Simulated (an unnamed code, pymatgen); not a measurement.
## What does TaH₃ look like in a diffractometer?

Space group Pm-3m (no. 221), a = 2.9735 Å.

```
site  atom    x    y  z
  1a    Ta    0    0  0
  3c     H  1/2  1/2  0
```

A made-up structure: cell and coordinates come from a r2SCAN relaxation of a made-up starting structure.

Predict the lines for neutrons of λ = 1.594 Å, 0° to 90° (lines of intensity 1 or more), with no thermal factor.

```
2θ (°)   d (Å)      I  hkl
31.095  2.9735   96.0  100
44.551  2.1026  100.0  110
55.324  1.7167    7.6  111
64.834  1.4867    4.5  200
73.647  1.3298   92.5  210
82.075  1.2139   81.8  211
```

The strongest lines are 110 at 44.55°, 100 at 31.09° and 210 at 73.65°. These are simulated lines (pymatgen; kinematic powder neutron diffraction, constant wavelength, bound coherent scattering lengths of natural elements, Lorentz factor 1/(sin² θ cos θ), nuclear scattering alone).

Intensity goes as |F|² × multiplicity × Lorentz factor, with F = Σ b exp(−B s²) × Σ exp 2πi(hx + ky + lz) over the elements, s = sin θ/λ (b in fm):

| hkl | s (Å⁻¹) | Ta: b·T × phase sum | H: b·T × phase sum | abs F | m | L | I |
| --- | --- | --- | --- | --- | --- | --- | --- |
| 110 | 0.238 | 6.91 × (1.00) | -3.74 × (-1.00) | 10.6 | 12 | 7.5 | 100.0 |
| 200 | 0.336 | 6.91 × (1.00) | -3.74 × (3.00) | 4.3 | 6 | 4.1 | 4.5 |
| 100 | 0.168 | 6.91 × (1.00) | -3.74 × (-1.00) | 10.6 | 6 | 14.4 | 96.1 |

For 110, |F| is 59 % of what all atoms in phase would give; for 200 it is 24 %.

Run times and hardware (TaH3), all on 4 threads of Intel Xeon Platinum 8375C at 2.90GHz (Ice Lake), shared host:

| program | run | level | atoms | k-mesh | cutoff | wall time |
| --- | --- | --- | --- | --- | --- | --- |
| pymatgen | neutron powder pattern | – | – | – | – | 1.4 s |
| unnamed code | cell relaxation | r2SCAN | 4 | 9×9×9 | 500 eV | 2.4 s |

[Logs are printed without paths, hosts, clocks, repeated set-up lines and the standing remarks that a program may print on its own settings, such as how far it seeks lower states.]

[A formula made up here can match a known compound.]
